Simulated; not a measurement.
Entries from a set of simulations; values are calculated unless marked as measured.

```
Lattice dynamics of BaLiCl3 (built on the sites of a database entry of BaLiF3)
1.0
     4.79203    0.00000    0.00000
     0.00000    4.79203    0.00000
     0.00000    0.00000    4.79203
Ba Li Cl
1 1 3
Direct
  0.00000 0.00000 0.00000
  0.50000 0.50000 0.50000
  0.00000 0.50000 0.50000
  0.50000 0.50000 0.00000
  0.50000 0.00000 0.50000
# method: DFT PBEsol, scalar-relativistic, plane waves, PAW
# program: unnamed code
# settings of one run: cutoff 420 eV, 4×4×4 k-mesh, 2×2×2 q-mesh, fixed occupations
# cost: 2 runs, 1.9 min in all on 4 threads of Arm Neoverse V2, shared host (the runs of this entry)
# notes: The structure was built from a prototype and need not be the compound’s stable phase. The program’s warnings: vibrations at or below zero. Spin-orbit coupling is left out, which can matter for the heavy elements here. The starting cell was built on a prototype and not taken from a measurement, so the phase need not exist. With the macroscopic field of the longitudinal modes the top of the zone-centre spectrum lies at 381 cm⁻¹, against 340 cm⁻¹ without it. These are harmonic frequencies at zero temperature: anharmonic shifts, linewidths and thermal expansion are left out.
# space group (within 0.01 Å): Pm-3m
# volume per atom: 22.0 Å³
# gap on the k-mesh: 4.15 eV
# highest optical mode at the zone centre (no LO-TO term): 340 cm⁻¹
# top of the zone-centre spectrum with the field: 381 cm⁻¹
# lowest optical zone-centre mode: 38.6 cm⁻¹
# mean high-frequency dielectric constant: 3.55
# mean static dielectric constant: 50.0
# largest Born charge (third of the trace): 2.91 e
# lowest mode on the q mesh (acoustic modes at Γ apart): -82.0 cm⁻¹
# highest frequency on the path or at a solved wavevector: 381 cm⁻¹
# imaginary modes on the 2×2×2 q mesh: yes
```

[Logs are printed without paths, hosts, clocks, repeated set-up lines and the standing remarks that a program may print on its own settings, such as how far it seeks lower states.]

[Hosts, paths, dates, database ids (printed as entryN), source tags and the programs' standing remarks are cut or masked in the printed files.]
